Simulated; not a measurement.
**SiC (model cell, started as CsCl type): phonons and vibrational spectra**

How does SiC (model cell, started as CsCl type) vibrate, and is this structure a minimum?

Main program and level: unnamed code; DFT PBEsol, scalar-relativistic, plane waves, norm-conserving pseudopotentials.

Report form: the programs' logs are mostly left out.

The structure was built from a prototype and need not be the compound's stable phase.

**1. The starting structure**

Symmetry: Pm-3m, No. 221, cubic system. Conventional cell: a = 2.282 Å, b = 2.282 Å, c = 2.282 Å, α = 90.00°, β = 90.00°, γ = 90.00°. Nearest to Si lie 8 C at 1.98 Å and 6 Si at 2.28 Å. C has 8 Si at 1.98 Å nearest. Farther neighbours are not listed.

**2. Rough relaxation**

The start is far from rest, so a relaxation with loose tolerances brings it close first.

input.yaml

```yaml
crystal:
  lattice:
    - [2.28169, 0.0, 0.0]
    - [0.0, 2.28169, 0.0]
    - [0.0, 0.0, 2.28169]
  atoms:
    - { symbol: Si, position: [0.0, 0.0, 0.0] }
    - { symbol: C, position: [0.5, 0.5, 0.5] }
kpoints:
  mp_grid: { grid: [8, 8, 8] }
hamiltonian:
  xc: pbesol
  pseudopotentials: { kind: nc }
scf:
  occupations: { method: gaussian, width: 0.1 }
output:
  forces: true
  stress: true
  eigenvalues: true
relax:
  adjacent_minimum: "off"
  f_tol: 0.05
  max_steps: 80
  cell: { stress_tol: 0.5 }
```

Launch:

```sh
dft run input.yaml --threads 4 --pin off --max-ram 10240MiB --backend cpu --events-out ev --progress --plain --runs-dir out
```

It took 3 s on 4 threads of Arm Neoverse V1, shared host; peak memory 0.29 GiB; 10 s of CPU time.

Step by step:

```tsv
step	energy less that of the first step (eV)	largest force component (eV/Å)	pressure (GPa)	volume (Å³)
1	0.0000	0.0000	188.54	11.88
2	-1.4014	0.0000	100.79	13.47
3	-2.2198	0.0000	38.97	15.44
4	-2.4763	0.0000	2.22	17.66
5	-2.4775	0.0000	-0.08	17.86
6*	-2.5048	0.0000	1.40	17.86
7	-2.5053	0.0000	0.10	17.99
8*	-2.5054	0.0000	0.10	17.99
```

Relaxation steps marked * repeat the geometry before them on a plane-wave basis chosen anew for their cell, so energy and pressure can jump there.

The run keeps the 48 symmetry operations that it works with, so distortions that break them were not tested.

```tsv
cell as run	before	after	change
a (Å)	2.282	2.620	+14.8 %
b (Å)	2.282	2.620	+14.8 %
c (Å)	2.282	2.620	+14.8 %
volume (Å³/atom)	5.94	8.99	+51.4 %
```

The relaxed structure:

```cif
data_structure
_symmetry_space_group_name_H-M 'P 1'
_symmetry_Int_Tables_number 1
_cell_length_a 2.6200
_cell_length_b 2.6200
_cell_length_c 2.6200
_cell_angle_alpha 90.000
_cell_angle_beta 90.000
_cell_angle_gamma 90.000
_cell_volume 17.99
loop_
_atom_site_label
_atom_site_type_symbol
_atom_site_fract_x
_atom_site_fract_y
_atom_site_fract_z
_atom_site_occupancy
Si1 Si 0.00000 0.00000 0.00000 1
C2 C 0.50000 0.50000 0.50000 1
```

Numbers from this step:

* pressure: 0.1037 GPa
* volume per atom: 8.993 Å³
* gap on the k-mesh: 0 eV

In this step the volume went from 5.94 to 8.99 Å³/atom.

**3. Bringing the structure to rest**

The cell and atoms are relaxed, since residual forces and stress would shift the frequencies.

input.yaml, the sections that differ from step 2:

```yaml
crystal:
  lattice:
    - [2.6200255659, 0.0, 0.0]
    - [0.0, 2.6200255659, 0.0]
    - [0.0, 0.0, 2.6200255659]
  atoms:
    - { symbol: Si, position: [0.0, 0.0, 0.0] }
    - { symbol: C, position: [0.5, 0.5, 0.5] }
kpoints:
  mp_grid: { grid: [16, 16, 16] }
relax:
  adjacent_minimum: "off"
  f_tol: 0.005
  max_steps: 80
  cell: { stress_tol: 0.05 }
# hamiltonian, scf, output: as in step 2
```

It took 5.9 s on 4 threads; peak memory 0.39 GiB.

Little changed from the start: no atom moved by 0.005 Å and no cell edge by 0.1 %.

Numbers from this step:

| Quantity | Value |
| --- | --- |
| pressure | 0.004089 GPa |
| volume per atom | 9.017 Å³ |

In this step the volume went from 8.99 to 9.02 Å³/atom.

**4. Relaxing to small forces for the phonons**

Phonons need a cell at rest on their own settings, so the relaxation is repeated with tight tolerances on forces and stress, using the mesh and the filling of the phonon run that follows.

input.yaml, the sections that differ from step 3:

```yaml
crystal:
  lattice:
    - [2.6224102767, 0.0, 0.0]
    - [0.0, 2.6224102767, 0.0]
    - [0.0, 0.0, 2.6224102767]
  atoms:
    - { symbol: Si, position: [0.0, 0.0, 0.0] }
    - { symbol: C, position: [0.5, 0.5, 0.5] }
scf:
  occupations: { method: methfessel_paxton, width: 0.2 }
relax:
  adjacent_minimum: "off"
  f_tol: 0.001
  max_steps: 60
  cell: { stress_tol: 0.01 }
# kpoints, hamiltonian, output: as in step 3
```

Elapsed: 3.4 s, on 4 threads; peak memory 0.39 GiB.

Little changed from the start: no atom moved by 0.005 Å and no cell edge by 0.1 %.

Numbers from this step:

```
pressure : -0.008686 GPa
```

The forces vanish by symmetry and the pressure is -0.009 GPa, within the tolerances set. The cell now holds 9.02 Å³/atom.

**5. Linear response at the zone centre**

The zone centre comes first: it holds the modes that light can see, as far as symmetry allows. No field response is asked, since the mesh shows no gap.

Changes to input.yaml since step 4:

```diff
@@ -16,9 +16,4 @@
 output:
-  forces: true
-  stress: true
   eigenvalues: true
-relax:
-  adjacent_minimum: "off"
-  f_tol: 0.001
-  max_steps: 60
-  cell: { stress_tol: 0.01 }
+phonons:
+  method: dfpt
```

Elapsed: 14 s, on 4 threads; peak memory 0.95 GiB; 54 s of CPU time.

Numbers from this step:

* sum-rule residual before enforcement: 1.66e-5 eV/Å²
* point group: m-3m
* highest optical mode at the zone centre (no LO-TO term): -343.0 cm⁻¹
* lowest optical zone-centre mode: -343.0 cm⁻¹

Patterns of degenerate modes are one choice out of their space. Modes at Γ, with each element's share of the kinetic energy (negative means imaginary):

```tsv
mode	frequency (cm⁻¹)	symmetry	Si %	C %
1	-343.0	T1u	30	70
2	-343.0	T1u	30	70
3	-343.0	T1u	30	70
4	0.0	acoustic	70	30
5	0.0	acoustic	70	30
6	0.0	acoustic	70	30
```

Displacements in mode 3 (-343.0 cm⁻¹), the largest set to 1:
```
Si1  0.00  0.00 -0.43
C2   0.00  0.00  1.00
```

Before it was imposed, the acoustic sum rule was missed by 1.7e-5 eV/Å². Small misses are needed for a sound result but don't prove that mesh and cutoff are converged. The lowest optical mode is imaginary, 343.0i cm⁻¹, so the energy falls along it.

**6. Phonons on a q mesh**

Stability and thermal properties need the whole zone. Linear response on a 4×4×4 q mesh gives force constants as far as a supercell of that size would.

Changes to input.yaml since step 5:

```diff
@@ -19 +19,8 @@
   method: dfpt
+  qmesh: [4, 4, 4]
+  temperatures: { t_max: 1000, t_step: 50 }
+  qpath:
+    path:
+      - [[0.0, 0.0, 0.0], [0.0, 0.5, 0.0], [0.5, 0.5, 0.0], [0.0, 0.0, 0.0], [0.5, 0.5, 0.5], [0.0, 0.5, 0.0]]
+      - [[0.5, 0.5, 0.5], [0.5, 0.5, 0.0]]
+    npoints: 10
```

Wall time 3.8 min (4 threads); peak memory 3.5 GiB.

Numbers from this step:

```yaml
sum_rule_residual_before_enforcement: 2.38e-5 eV/Å²
lowest_frequency_on_the_path: -794.7 cm⁻¹
highest_frequency_on_the_path_or_at_a_solved_wavevector: 428.8 cm⁻¹
lowest_mode_on_the_q_mesh_acoustic_modes_at_gamma_apart: -794.7 cm⁻¹
```

Frequencies (cm⁻¹) solved at each irreducible wavevector; negative means imaginary. Frequencies by wavevector, by row:

```tsv
q in reciprocal lattice units	star	mode 1	mode 2	mode 3	mode 4	mode 5	mode 6
0 0 0	1	-343	-343	-343	0	0	0
0 0 0.25	6	-366.4	-366.4	-176.5	-129.8	-129.8	248.4
0 0 -0.5	3	-445	-445	-186.8	-186.8	194.7	291.2
0 0.25 0.25	12	-441.5	-313.4	-251.8	-182.2	185	230.4
0 0.25 -0.5	12	-590.3	-288.4	-218.5	77.8	250.3	299.2
0 -0.5 -0.5	3	-794.7	-243.4	-60	-60	327.4	327.4
0.25 0.25 0.25	8	-512.6	-257.8	-257.8	179.8	179.8	189.2
0.25 0.25 -0.5	12	-479.7	-198.1	-26.3	112	270.8	303.6
0.25 -0.5 -0.5	6	-393.1	91.2	188.2	188.2	320.7	320.7
-0.5 -0.5 -0.5	1	259.5	259.5	259.5	428.8	428.8	428.8
```

Interpolated from a 4×4×4 q mesh. The phonon branches at the labelled points (cm⁻¹):

```tsv
point	branch 1	branch 2	branch 3	branch 4	branch 5	branch 6
Γ	-343	-343	-343	0	0	0
halfway	-366	-366	-176	-130	-130	248
X	-445	-445	-187	-187	195	291
halfway	-590	-288	-218	78	250	299
M	-795	-243	-60	-60	327	327
halfway	-442	-313	-252	-182	185	230
Γ	-343	-343	-343	0	0	0
halfway	-513	-258	-258	180	180	189
R	260	260	260	429	429	429
halfway	-480	-198	-26	112	271	304
X	-445	-445	-187	-187	195	291
jump to R	260	260	260	429	429	429
halfway	-393	91	188	188	321	321
M	-795	-243	-60	-60	327	327
```

The phonon density of states has structure finer than the step of the table below, so its rows give means over 50 cm⁻¹, whole bins alone (the curve runs from -795 to 435 cm⁻¹). Peaks (cm⁻¹: height): -505.0: 0.00727, -185.0: 0.0123, 295.0: 0.0247.

Tetrahedra on a 24×24×24 mesh, mean over bins of 10 cm-1. Interpolated from a 4×4×4 q mesh. Table of phonon density of states by wavenumber; means over each step:

```tsv
wavenumber (cm⁻¹)	phonon density of states (1/cm⁻¹/cell)
-750	3.7e-4
-700	6.5e-4
-650	9.7e-4
-600	0.00145
-550	0.00252
-500	0.00539
-450	0.00378
-400	0.00383
-350	0.00614
-300	0.00557
-250	0.00561
-200	0.0100
-150	0.00946
-100	0.00591
-50	0.00360
0	0.00276
50	0.00330
100	0.00514
150	0.00603
200	0.00848
250	0.0107
300	0.0164
350	0.00139
400	4.6e-4
```

The partial phonon density of states has structure finer than the step of the table below, so its rows give means over 50 cm⁻¹, whole bins alone (the curve runs from -800 to 447 cm⁻¹). Peaks (cm⁻¹: height): C -509.7: 0.00577, -345.1: 0.00645, -188.3: 0.00425, -133.5: 0.00289, 297.7: 0.00463; Si -180.5: 0.00897, 297.7: 0.0178.

Phonopy on the run's constants, 21x21x21 mesh, Gaussian sigma 8.9 cm-1. Interpolated from a 4×4×4 q mesh. Partial phonon density of states against wavenumber; means over each step; values in 1/cm⁻¹/cell:

```tsv
wavenumber (cm⁻¹)	C	Si
-750	3.8e-4	0
-700	6.6e-4	0
-650	0.00102	0
-600	0.00136	5.0e-6
-550	0.00275	1.8e-5
-500	0.00491	4.9e-5
-450	0.00395	8.7e-5
-400	0.00360	1.9e-4
-350	0.00533	7.1e-4
-300	0.00493	7.8e-4
-250	0.00392	0.00182
-200	0.00329	0.00686
-150	0.00248	0.00676
-100	0.00228	0.00432
-50	0.00123	0.00179
0	5.8e-4	6.4e-4
50	0.00165	0.00284
100	0.00167	0.00292
150	0.00224	0.00428
200	0.00302	0.00558
250	0.00317	0.00767
300	0.00386	0.0121
350	0.00117	6.1e-4
400	4.8e-4	9.4e-6
```

Second derivatives of the energy by pair, one row for each kind of neighbour of each atom listed. Each entry sums the pair over the periodic images of the supercell that the q mesh stands for, and in a polar crystal it holds the long-range dipole part too. Force constants by pair, by row:

```tsv
atom	neighbour	distance (Å)	third of the trace (eV/Å²)	along the pair's line (eV/Å²)
Si1	itself	0	2.036	–
Si1	C	2.271	0.568	1.244
Si1	Si	2.622	-0.8362	-3.122
Si1	Si	3.709	-0.0126	-0.1241
Si1	C	4.349	-0.0461	-0.1095
Si1	Si	4.542	-0.033	-0.0944
Si1	Si	5.245	-0.0618	-0.0159
Si1	C	5.715	-0.0034	-0.0222
Si1	Si	5.864	0.0254	0.0425
C2	itself	0	-4.063	–
C2	Si	2.271	0.568	1.244
C2	C	2.622	-0.4282	-3.239
C2	C	3.709	0.5182	1.561
C2	Si	4.349	-0.0461	-0.1095
C2	C	4.542	-0.3374	-0.6669
C2	C	5.245	0.0937	0.2668
C2	Si	5.715	-0.0034	-0.0222
C2	C	5.864	-0.0395	0.0704
```

Symmetry leaves 10 wavevectors to solve. The lowest mode among them, the acoustic zeros apart, lies at q = (0, -0.5, -0.5) and is imaginary, 794.7i cm⁻¹, so the energy falls along it.

**7. Another isotope, element C, natural mass 12.011 amu**

An isotope changes the mass and not the force constants, so no new electronic calculation is needed; the shifts show which modes move this element.

The same force constants with the mass of C changed from 12.011 to 13.003 u (phonopy, no LO-TO term). Both lists are sorted by frequency; levels can cross, so a row need not hold one and the same mode. Modes under 3 cm⁻¹ are left out. Isotope shifts, by row:

```tsv
q	rank	natural mass (cm⁻¹)	changed mass (cm⁻¹)
0 0 0	1	-343	-333.7
0 0 0	2	-343	-333.7
0 0 0	3	-343	-333.7
0 0 0.25	1	-366.4	-354.1
0 0 0.25	2	-366.4	-354.1
0 0 0.25	3	-176.5	-171.9
0 0 0.25	4	-129.8	-129.1
0 0 0.25	5	-129.8	-129.1
0 0 0.25	6	248.4	245.2
0 0 -0.5	1	-445	-427.7
0 0 -0.5	2	-445	-427.7
0 0 -0.5	3	-186.8	-186.8
0 0 -0.5	4	-186.8	-186.8
0 0 -0.5	5	194.7	187.1
0 0 -0.5	6	291.2	291.2
0 0.25 0.25	1	-441.5	-425.4
0 0.25 0.25	2	-313.4	-301.7
0 0.25 0.25	3	-251.8	-244.9
0 0.25 0.25	4	-182.2	-181.7
0 0.25 0.25	5	185	184.8
0 0.25 0.25	6	230.4	227.7
```

A mode of this element alone would shift by -3.89 %.

**8. Isotope substitution, element Si, natural mass 28.085 amu**

The same for Si, from 28.09 to 29.97 u.

A mode of this element alone would shift by -3.20 %.

**9. Results**

```
space group after relaxation (within 0.01 Å)            : Pm-3m
volume per atom                                         : 9.02 Å³
electronic character                                    : no gap on this mesh
highest optical mode at the zone centre (no LO-TO term) : -343 cm⁻¹
lowest optical zone-centre mode                         : -343 cm⁻¹
lowest mode on the q mesh (acoustic modes at Γ apart)   : -795 cm⁻¹
highest frequency on the path or at a solved wavevector : 429 cm⁻¹
imaginary modes on the 4×4×4 q mesh                     : yes
```

**Reading.** Modes are clearly imaginary (beyond 10i cm⁻¹) at 9 of the 10 irreducible wavevectors, most at q = (0, -0.5, -0.5) (794.7i cm⁻¹), so this structure is not a minimum of the energy. The optical modes at Γ form one degenerate level at -343 cm⁻¹ (negative means imaginary). With no gap, or one that is small against the smearing, the frequencies hang on the k mesh and the smearing, most of all near Kohn anomalies. The starting cell was built on a prototype and not taken from a measurement, so the phase need not exist. These are harmonic frequencies at zero temperature: anharmonic shifts, linewidths and thermal expansion are left out.

[Logs are printed without paths, hosts, clocks, repeated set-up lines and the standing remarks that a program may print on its own settings, such as how far it seeks lower states.]

[Hosts, paths, dates, database ids (printed as entryN), source tags and the programs' standing remarks are cut or masked in the printed files.]
